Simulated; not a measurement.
**Collinear magnetic orders of 1 ML Ni on Ir(111), fcc site, 2 substrate layers**

A self-consistent run ends on one state, which hangs on the start. Several orders of 1 ML Ni on Ir(111), fcc site, 2 substrate layers are therefore started and their energies compared.

Method: PBE; plane-wave spin-polarised DFT, collinear, PAW, self-consistent single point; PAW set soft_1.

### 1. Set-up

The cell holds 3 atoms: 2 Ir and 1 Ni. Cell: a = 2.709 Å, b = 2.709 Å, c = 18.282 Å, α = 90.0°, β = 90.0°, γ = 120.0°. pseudomorphic film on the measured substrate lattice, hard-sphere layer spacings, unrelaxed, 14 A of vacuum. Vacuum lies along c.

### 2. Start 1: ferro +

A self-consistent run from these starting moments shows which magnetic state they lead to.

All moments start parallel, the simplest order.

input.yaml

```yaml
crystal:
  lattice:
    - [2.709068, 0.0, 0.0]
    - [-1.354534, 2.346121, 0.0]
    - [0.0, 0.0, 18.28203]
  atoms:
    - { symbol: Ir, position: [0.0, 0.0, 0.38289] }
    - { symbol: Ir, position: [0.666667, 0.333333, 0.50388] }
    - { symbol: Ni, position: [0.333333, 0.666667, 0.61711], spin: 1.0 }
magnetization:
  spin_polarized: true
kpoints:
  mp_grid: { grid: [14, 14, 1] }
hamiltonian:
  xc: pbe
  pseudopotentials: { kind: paw, paw: { folder: soft_1 } }
scf:
  occupations: { method: fermi_dirac, width: 0.1 }
  lower_state_search: "off"
checkpoint:
  write: ground.run
  compress: false
  write_wavefunctions: false
  write_every: 100000
output:
  write_density: true
  write_potential: true
  elf: true
  volumetric_format: npy
```

Command:

```
$ dft run input.yaml --threads 4 --pin off --max-ram 8192MiB --backend cpu --events-out ev --progress --plain --runs-dir out
```

Numbers of over 12 decimals in the logs are rounded to 6 here.

Output:

```text
Warning: the atoms were moved onto the symmetric positions of the space group found under crystal.symmetry.tolerance 1.0e-5 (fractional; no operation is sought that the atoms, as they stand in a round, miss by more than twice it, and no atom is moved by as much as it), and the run uses the moved positions. Before a round's move an operation carried an atom to 2.71e-6 Å from where it should land, the largest such dist [...]
Engine: dft, aarch64-unknown-linux-gnu
Pseudopotentials: kind: paw
Pseudopotential: Ir, paw, valence charge 17, recommended cutoff 420 eV (normal), soft_1/Ir.paw
Pseudopotential: Ni, paw, valence charge 18, recommended cutoff 420 eV (normal), soft_1/Ni.paw
Functional definition: PBE
  parameter kappa = 0.804
  parameter beta = 0.066725
  exchange = pbe_x(kappa = kappa, mu = beta*pi^2/3)
  correlation = pbe_c(beta = beta)
Crystal: 3 atoms, lattice volume = 116.197 Å³
Basis set: ecut = 420 eV, 2287 PW (Γ)
Bands: 32, of which v1, the nominal top of the filled ones, is band 26 counted from 1 (25 counted from 0)
Symmetry: 6 space group operations
Space group: P3m1 (ITA 156), of the structure as read, at distance tolerance 4.9e-5 Å
Magnetic group: BNS 156.49 (UNI 1279), of the structure as read, at distance tolerance 4.9e-5 Å
k-points: 24 of 196 (time reversal used)
Non-local potential: Ir, projectors of the file, l = 0: 3, l = 1: 2, l = 2: 2, l = 3: 1
Non-local potential: Ni, projectors of the file, l = 0: 3, l = 1: 2, l = 2: 3, l = 3: 1
PAW form: soft (Blöchl's): semilocal exchange-correlation on the pseudo side does not see the compensation charge
PAW one-centre angular grid: Ir, 590 points (default); XC on 64 Gauss nodes
PAW one-centre angular grid: Ni, 590 points (default); XC on 64 Gauss nodes
Initial density: superposition of atomic densities (neutral atoms: chi_scale 0, normalization atom)
Starting moments: Σ|m| = 1 μB on 1 of 3 sites
Initial wavefunctions: pseudopotential atomic-orbital guess
Functional: x = pbe(κ = 0.804, μ = 0.219515), c = pbe(β = 0.066725)
SCF iter   1: F=—  HF=-29713.473731 eV  |F-HF|=—  |Δ(HF+E_count)|=         —  Δρ=9.93e-2 (↑3.14e-2 ↓9.93e-2)  dr2=4.10e1  dr2_m=1.45e0  M=0.145 μB ∫|m|=0.181 μB  β_m=0.30  ethr=3.10e-3  ⟨swp⟩=8.5  Hψ=7734  notcnv=0
preconditioner: auto → LDOS  [metal: Δε(μ)=0.027 eV  Ē_g=6.943 eV  σ=0.100 eV  W_gap=0.07  n_scr=12 (ndim 8)  ℏωp=18.2 eV  f_vac=0.568  D(μ)=3.31/eV (n_scr^D=12)]
spin=Collinear: LDOS preconditioning applied to the charge; magnetization (m = ρ↑ − ρ↓) channel mixes plain (no charge-response kernel on spin).
SCF iter   2: F=—  HF=-29711.922778 eV  |F-HF|=—  |Δ(HF+E_count)|=    1.55e0  Δρ=3.20e-2 (↑1.34e-2 ↓3.20e-2)  dr2=1.08e1  dr2_m=3.00e-1  M=0.333 μB ∫|m|=0.379 μB  β_m=0.30  ethr=3.10e-3  ⟨swp⟩=3.4  Hψ=3537  notcnv=0  defer=8
SCF iter   3: F=—  HF=-29711.589092 eV  |F-HF|=—  |Δ(HF+E_count)|=   3.34e-1  Δρ=6.30e-3 (↑6.30e-3 ↓5.69e-3)  dr2=1.50e-1  dr2_m=3.45e-3  M=0.571 μB ∫|m|=0.624 μB  β_m=0.30  ethr=3.10e-3  ⟨swp⟩=2.6  Hψ=2309  notcnv=0  defer=7
SCF iter   4: F=—  HF=-29711.589750 eV  |F-HF|=—  |Δ(HF+E_count)|=   6.58e-4  Δρ=4.76e-3 (↑3.03e-3 ↓4.76e-3)  dr2=1.17e-1  dr2_m=5.48e-3  M=0.547 μB ∫|m|=0.607 μB  β_m=0.30  ethr=2.88e-4  ⟨swp⟩=2.4  Hψ=2599  notcnv=0  defer=7
SCF iter   5: F=—  HF=-29711.607027 eV  |F-HF|=—  |Δ(HF+E_count)|=   1.73e-2  Δρ=1.22e-2 (↑4.79e-3 ↓1.22e-2)  dr2=7.82e-1  dr2_m=1.98e-2  M=0.666 μB ∫|m|=0.732 μB  β_m=1.00  ethr=2.26e-4  ⟨swp⟩=2.1  Hψ=1868  notcnv=0  defer=7
SCF iter   6: F=—  HF=-29711.597387 eV  |F-HF|=—  |Δ(HF+E_count)|=   9.64e-3  Δρ=4.20e-3 (↑4.20e-3 ↓2.05e-3)  dr2=1.24e-1  dr2_m=1.53e-3  M=0.652 μB ∫|m|=0.732 μB  β_m=0.30  ethr=2.26e-4  ⟨swp⟩=1.7  Hψ=1665  notcnv=0  defer=7
SCF iter   7: F=—  HF=-29711.598549 eV  |F-HF|=—  |Δ(HF+E_count)|=   1.16e-3  Δρ=3.68e-3 (↑1.91e-3 ↓3.68e-3)  dr2=8.71e-3  dr2_m=8.10e-3  M=0.613 μB ∫|m|=0.695 μB  β_m=0.30  ethr=2.26e-4  ⟨swp⟩=1.9  Hψ=1749  notcnv=0  defer=7
SCF iter   8: F=—  HF=-29711.600432 eV  |F-HF|=—  |Δ(HF+E_count)|=   1.88e-3  Δρ=1.80e-3 (↑1.80e-3 ↓8.90e-4)  dr2=3.70e-3  dr2_m=1.85e-3  M=0.629 μB ∫|m|=0.712 μB  β_m=1.00  ethr=1.68e-5  ⟨swp⟩=1.2  Hψ=1698  notcnv=0  defer=7
SCF iter   9: F=—  HF=-29711.602023 eV  |F-HF|=—  |Δ(HF+E_count)|=   1.59e-3  Δρ=5.09e-4 (↑4.01e-4 ↓5.09e-4)  dr2=1.73e-4  dr2_m=2.11e-4  M=0.627 μB ∫|m|=0.711 μB  β_m=0.30  ethr=7.12e-6  ⟨swp⟩=1.7  Hψ=1620  notcnv=0  defer=7
SCF iter  10: F=—  HF=-29711.602132 eV  |F-HF|=—  |Δ(HF+E_count)|=   1.09e-4  Δρ=6.25e-4 (↑2.31e-4 ↓6.25e-4)  dr2=2.83e-4  dr2_m=1.87e-4  M=0.627 μB ∫|m|=0.712 μB  β_m=0.30  ethr=3.33e-7  ⟨swp⟩=2.0  Hψ=2825  notcnv=0  defer=7
[...]
spin-set hold released at iteration 10 (site moments contracting): the magnetisation degrees of freedom join the quasi-Newton model from the next iteration; the mixer history was flushed
[...]
SCF iter  13: F=—  HF=-29711.602407 eV  |F-HF|=—  |Δ(HF+E_count)|=   2.07e-5  Δρ=1.07e-4 (↑6.95e-5 ↓1.07e-4)  dr2=1.60e-5  dr2_m=4.90e-6  M=0.635 μB ∫|m|=0.716 μB  β_m=0.77  ethr=2.32e-7  ⟨swp⟩=2.2  Hψ=2090  notcnv=0  defer=7
SCF iter  14: F=—  HF=-29711.602431 eV  |F-HF|=—  |Δ(HF+E_count)|=   2.40e-5  Δρ=9.53e-5 (↑5.61e-5 ↓9.53e-5)  dr2=2.34e-5  dr2_m=2.17e-6  M=0.637 μB ∫|m|=0.717 μB  β_m=0.89  ethr=3.08e-8  ⟨swp⟩=2.0  Hψ=2086  notcnv=0  defer=7
SCF iter  15: F=—  HF=-29711.602436 eV  |F-HF|=—  |Δ(HF+E_count)|=   4.98e-6  Δρ=9.79e-5 (↑6.71e-5 ↓9.79e-5)  dr2=2.52e-5  dr2_m=7.70e-7  M=0.639 μB ∫|m|=0.718 μB  β_m=0.65  ethr=3.08e-8  ⟨swp⟩=2.0  Hψ=2195  notcnv=0  defer=7
SCF iter  16: F=—  HF=-29711.602433 eV  |F-HF|=—  |Δ(HF+E_count)|=   2.91e-6  Δρ=3.88e-5 (↑2.48e-5 ↓3.88e-5)  dr2=5.39e-6  dr2_m=9.36e-8  M=0.640 μB ∫|m|=0.719 μB  β_m=0.55  ethr=3.08e-8  ⟨swp⟩=2.0  Hψ=2180  notcnv=0  defer=7
SCF iter  17: F=—  HF=-29711.602434 eV  |F-HF|=—  |Δ(HF+E_count)|=   4.66e-7  Δρ=1.13e-5 (↑1.13e-5 ↓3.62e-6)  dr2=1.56e-7  dr2_m=2.95e-8  M=0.640 μB ∫|m|=0.719 μB  β_m=0.65  ethr=1.04e-8  ⟨swp⟩=1.6  Hψ=1780  notcnv=0  defer=7
iter 18 did not close the SCF: its close was put off for a magnetic moment that had not settled (scf_convergence_deferred on its scf_iter line)
SCF iter  18: F=-29711.602434 eV  HF=-29711.602434 eV  |F-HF|=5.81e-8  |Δ(HF+E_count)|=   2.31e-7  Δρ=4.92e-6 (↑4.92e-6 ↓2.99e-6)  dr2=3.14e-8  dr2_m=1.21e-8  M=0.640 μB ∫|m|=0.719 μB  β_m=0.73  ethr=1.92e-10  ⟨swp⟩=7.1  Hψ=5024  notcnv=0
iter 19 did not close the SCF: its close was put off for a magnetic moment that had not settled (scf_convergence_deferred on its scf_iter line)
SCF iter  19: F=-29711.602434 eV  HF=-29711.602434 eV  |F-HF|=2.73e-8  |Δ(HF+E_count)|=   9.20e-8  Δρ=2.63e-6 (↑2.63e-6 ↓2.37e-6)  dr2=3.06e-8  dr2_m=3.10e-9  M=0.640 μB ∫|m|=0.719 μB  β_m=0.87  ethr=6.04e-11  ⟨swp⟩=1.8  Hψ=4336  notcnv=0
SCF iter  20: F=-29711.602434 eV  HF=-29711.602434 eV  |F-HF|=6.45e-9  |Δ(HF+E_count)|=   4.33e-9  Δρ=1.30e-6 (↑1.30e-6 ↓9.09e-7)  dr2=8.57e-9  dr2_m=7.36e-10  M=0.640 μB ∫|m|=0.719 μB  ethr=5.89e-11  ⟨swp⟩=1.0  Hψ=3930  notcnv=0
SCF 1 converged in 20 iterations: F = -29711.602434 eV  dr2 = 8.57e-9
  greatest PAW one-centre occupation: 1.001 electrons in one spin orbital (limit 2), on the Ni atom at site 2 (counted from 0), in its partial waves of l = 1
WARN: The output density's exchange-correlation potential varies sharply where the density is thin. Do not read a vacuum level from v_tot or v_xc, or from such a field of the output density. On a cell that repeats whose density bears no net charge and no dipole along the vacuum's axis use v_es (v_loc + v_h of the components); under efield.dipole_correction with no amplitude use v_es + v_field, which holds any externa [...]
SCF converged after 20 iterations
Magnetization: 0.6397 μB (26.3199 up, 25.6801 down)
Absolute magnetization: 0.7204 μB (∫|ρ↑−ρ↓|, with the PAW one-centre terms)
Spin contamination: 0.0406 ħ² per cell (⟨S²⟩ above its minimum at these occupations)
Per-site moments (μB) at R_I (Å): [(0.018103, 1.117490), (0.094327, 1.070241), (0.536644, 1.070241)]
Free energy (F): -29711.602434 eV
Harris-Foulkes:  -29711.602434 eV  (|F-HF|=6.45e-9)
Internal energy: -29711.443374 eV  (E = F + TS)
E sigma→0 (E₀):  -29711.522904 eV
Entropy (-TS):   -0.159061 eV (-53.020 meV/atom)
Fermi energy:    4.563635 eV
--- Per-component energies (eV) ---
  E_band       = -1393.081426
  E_kinetic    = 1413.338711
  E_local      = -56473.468410  (includes V_loc(G=0)·N_el)
  E_nonlocal   = 265.145778
  E_hartree    = 27609.965456
  E_xc         = -569.212976
  E_vxc        = -653.296974  (∫ρ·V_xc dr)
  E_paw        = -20189.592425  (= ΣΔE_a)
  E_vpaw       = -1164.737304  (= ΣTr[D̂ρ^β])
  E_aug_tail   = 0.001635  (compensation charges beyond the density's cutoff)
  E_ewald      = 18232.378858
  E_smearing   = -0.159061  (= −TS)
  E_closure    = 0.000000  (closes the sum)
  Σ components = -29711.602434   (vs F -29711.602434, Δ=0.00e0)
--- Band table (eV; the first three rows and the last of 48) ---
  k-point 0 ↑: bands = [... 22 lower, 2.6784, 3.4967, 3.4967, 3.5964, 3.9142, 3.9142, 5.0808, 5.0911, ... 2 higher]
  k-point 1 ↑: bands = [... 22 lower, 2.7165, 3.1573, 3.4520, 3.4974, 3.9048, 4.0340, 4.5791, 5.1021, ... 2 higher]
  k-point 2 ↑: bands = [... 22 lower, 2.7661, 2.8417, 3.2337, 3.3823, 3.8545, 3.8912, 5.1198, 5.1541, ... 2 higher]
  k-point 23 ↓: bands = [... 22 lower, 3.3463, 3.8564, 4.4615, 4.7522, 5.1194, 8.9776, 9.7319, 11.0007, ... 2 higher]
```

Run time: 10 s. Hardware: 4 threads of Arm Neoverse V1, shared host; peak memory 0.5 GiB; 40 s of CPU time.

Reading the cycles: dr2 is the Hartree energy of the density residual (eV), the measure of convergence; HF is the Harris–Foulkes estimate of the energy, which meets the free energy F at convergence.

Site moment by atom:

```tsv
atom	site moment (μB)
Ir1	0.018
Ir2	0.094
Ni3	0.537
```

The run ends ferromagnetic, with moments up to 0.537 μB.

Spin density in the ca plane at fractional y = 0.000, with atoms of Ir within 0.2 Å of it.

Ten even steps from '0' (-0.65 × 1e-2 e/Å³) to '9' (3.48 × 1e-2 e/Å³), each cell a mean:
```
11111111111112452352111110000011111111111111
11111111111112222211121210111111111111111111
11111111111111111111232311352111111111111111
11111111111111111111343410594211111111111111
11111111111111111111233411473211111111111111
11111111111111212211222211231111111111111111
11111111111112331232111110000111111111111111
11111111111112583593111110000011111111111111
```
Columns run along c (18.3 Å), rows up along a (2.7 Å). Atoms in or near the plane, at fractional coordinates: Ir at (0.38, 0.00).

Valence density in the ca plane at fractional y = 0.000, with atoms of Ir within 0.2 Å of it. It is the smooth field of the valence electrons, not physical close to the nuclei.

Ten steps, logarithmic in the rise over the least value, from '0' (0.0 e/Å³) to '9' (9.1 e/Å³), each cell a mean:
```
00000000000001479985333322222100000000000000
00000000000001368864344332232100000000000000
00000000000001245543355433343200000000000000
00000000000000133333466543454210000000000000
00000000000001234433456533443210000000000000
00000000000001257753345432332100000000000000
00000000000001379974333322222100000000000000
00000000000001489985333222222100000000000000
```
Columns run along c (18.3 Å), rows up along a (2.7 Å). Atoms in or near the plane, at fractional coordinates: Ir at (0.38, 0.00).

ELF in the ca plane at fractional y = 0.000, with atoms of Ir within 0.2 Å of it. It is the smooth field of the valence electrons, not physical close to the nuclei.

Ten even steps from '0' (0.00) to '9' (0.57), each cell a mean:
```
00000000000123599995545433344432100000000000
00000000000123479975545443233332100000000000
00000000000123456655456544222221100000000000
00000000000023566544477654233221000000000000
00000000000123555544467554232221000000000000
00000000000123468865445543223322100000000000
00000000000123489985545443334432100000000000
00000000000123598895555433345542100000000000
```
Columns run along c (18.3 Å), rows up along a (2.7 Å). Atoms in or near the plane, at fractional coordinates: Ir at (0.38, 0.00).

### 3. Start 2: antiferro q=(0,1/2,0) +−

Wavevectors q are in fractions of the reciprocal vectors of the first cell as typed.

Now an order with opposed moments, at the same cutoff and smearing.

The cell is doubled to 6 atoms to hold this order.

input.yaml, the sections that differ from step 2:

```yaml
crystal:
  lattice:
    - [2.709068, 0.0, 0.0]
    - [-2.709068, 4.692242, 0.0]
    - [0.0, 0.0, 18.28203]
  atoms:
    - { symbol: Ir, position: [0.0, 0.0, 0.38289] }
    - { symbol: Ir, position: [0.0, 0.5, 0.38289] }
    - { symbol: Ir, position: [0.666667, 0.1666665, 0.50388] }
    - { symbol: Ir, position: [0.666667, 0.6666665, 0.50388] }
    - { symbol: Ni, position: [0.333333, 0.3333335, 0.61711], spin: 1.0 }
    - { symbol: Ni, position: [0.333333, 0.8333335, 0.61711], spin: -1.0 }
kpoints:
  mp_grid: { grid: [14, 7, 1] }
# magnetization, hamiltonian, scf, checkpoint: as in step 2
# output: removed
```

Output:

```text
[...]
Crystal: 6 atoms, lattice volume = 232.394 Å³
Basis set: ecut = 420 eV, 4531 PW (Γ)
Bands: 64, of which v1, the nominal top of the filled ones, is band 52 counted from 1 (51 counted from 0)
Symmetry: 2 space group operations
[...]
k-points: 32 of 98 (time reversal used)
[...]
Starting moments: Σ|m| = 2 μB on 2 of 6 sites
Starting magnetic order: antiferromagnet; a translation exchanges its spin sublattices: spin-degenerate at every k-point
[...]
SCF iter   1: F=—  HF=-59426.960095 eV  |F-HF|=—  |Δ(HF+E_count)|=         —  Δρ=7.35e-2 (↑7.35e-2 ↓7.35e-2)  dr2=8.17e1  dr2_m=2.88e0  M=0.000 μB ∫|m|=0.331 μB  β_m=0.30  ethr=3.10e-3  ⟨swp⟩=8.8  Hψ=9637  notcnv=0  defer=22
[...]
SCF iter  29: F=-59423.186445 eV  HF=-59423.186445 eV  |F-HF|=7.28e-12  |Δ(HF+E_count)|=  9.46e-11  Δρ=1.24e-7 (↑1.24e-7 ↓1.24e-7)  dr2=1.02e-10  dr2_m=2.26e-11  M=0.000 μB ∫|m|=0.000 μB  ethr=1.77e-12  ⟨swp⟩=1.4  Hψ=6246  notcnv=0
WARN: the starting moments were not kept: the SCF closed with an absolute magnetisation of 2.2e-5 μB, where they sum to 2 μB in size (2 sites). That is at most 0.1 of that sum. Measured as dr2_m measures the in/out step, that magnetisation stands 1.3e-10 eV from none, at or under the dr2_threshold of 1.0e-7 eV: it is no larger than a step whose dr2_m would equal this threshold. The system may hold no moment; this SCF [...]
SCF 1 converged in 29 iterations: F = -59423.186445 eV  dr2 = 1.02e-10
[...]
SCF converged after 29 iterations
Magnetization: 0.0000 μB (52.0000 up, 52.0000 down)
Absolute magnetization: 0.0000 μB (∫|ρ↑−ρ↓|, with the PAW one-centre terms)
[...]
Per-site moments (μB) at R_I (Å): [(4.399093302780116e-6, 1.117490), (-4.399093302780116e-6, 1.117490), (7.945198135736327e-7, 1.070241), (-7.945198135736327e-7, 1.070241), (-4.525304893333895e-6, 1.070241), (4.525304893333895e-6, 1.070241)]
Free energy (F): -59423.186445 eV
[...]
Internal energy: -59422.844211 eV  (E = F + TS)
E sigma→0 (E₀):  -59423.015328 eV
Entropy (-TS):   -0.342234 eV (-57.039 meV/atom)
Fermi energy:    4.539374 eV
[...]
```

Elapsed: 32 s, on 4 threads; peak memory 0.93 GiB; 2 min of CPU time.

The site moment vanishes on all atoms.

The run ends non-magnetic by the rule used here (no moment over 0.15 μB; the largest is 0.000), 3.07 meV an atom above the first run in free energy.

### 4. Ranking

Lowest of the starts tried; no proof of the ground state; «order kept» is no where a typed moment turned over or fell under 0.15 μB. Ranking, by row:

```tsv
typed order	final state	order kept	energy over the lowest (meV an atom)	energy (meV a magnetic atom)	largest moment (μB)	net moment (μB a cell)	atoms
ferro +	ferromagnetic	yes	0	0	0.537	0.64	3
antiferro q=(0,1/2,0) +-	non-magnetic	no	3.071	9.212	0	0	6
```

### 5. Outcome

| Item | Value |
| --- | --- |
| lowest state found | ferromagnetic (typed ferro +) |
| largest site moment in that state | 0.537 μB |
| net moment a cell in that state | 0.64 μB |
| next state | non-magnetic, 9.21 meV a magnetic atom higher |

**Reading.** Of the runs that finished, the ferromagnetic state from the start «ferro +» lies lowest, with moments up to 0.537 μB, 9.2 meV a magnetic atom below the next, a non-magnetic state. That difference is the free energy gained by forming the moments at this smearing; at zero width it is larger. 1 of 2 starts lost or turned typed moments, so their energies belong to the state reached, not the one typed. These are free energies at a smearing of 0.1 eV; extrapolated to zero width the step to the next state is 15.2 meV a magnetic atom.

Caveats: Only free energies at a smearing of 0.1 eV are compared; with states at the Fermi level the differences shift at zero width. Only 2 distinct collinear end states were compared; further patterns, canted and longer-period orders are not in the ranking. The program's own search for lower states was off in the run that this rests on.

[Logs and program files are shortened in this print: banners, set-up blocks, solver, clock and traceback lines can be left out without a mark of their own.]

[Logs are printed without paths, hosts, clocks, repeated set-up lines and the standing remarks that a program may print on its own settings, such as how far it seeks lower states.]

[Hosts, paths, dates, database ids (printed as entryN), source tags and the programs' standing remarks are cut or masked in the printed files.]

[Where a cell is said to come from a database of computed structures, the database is the Materials Project.]
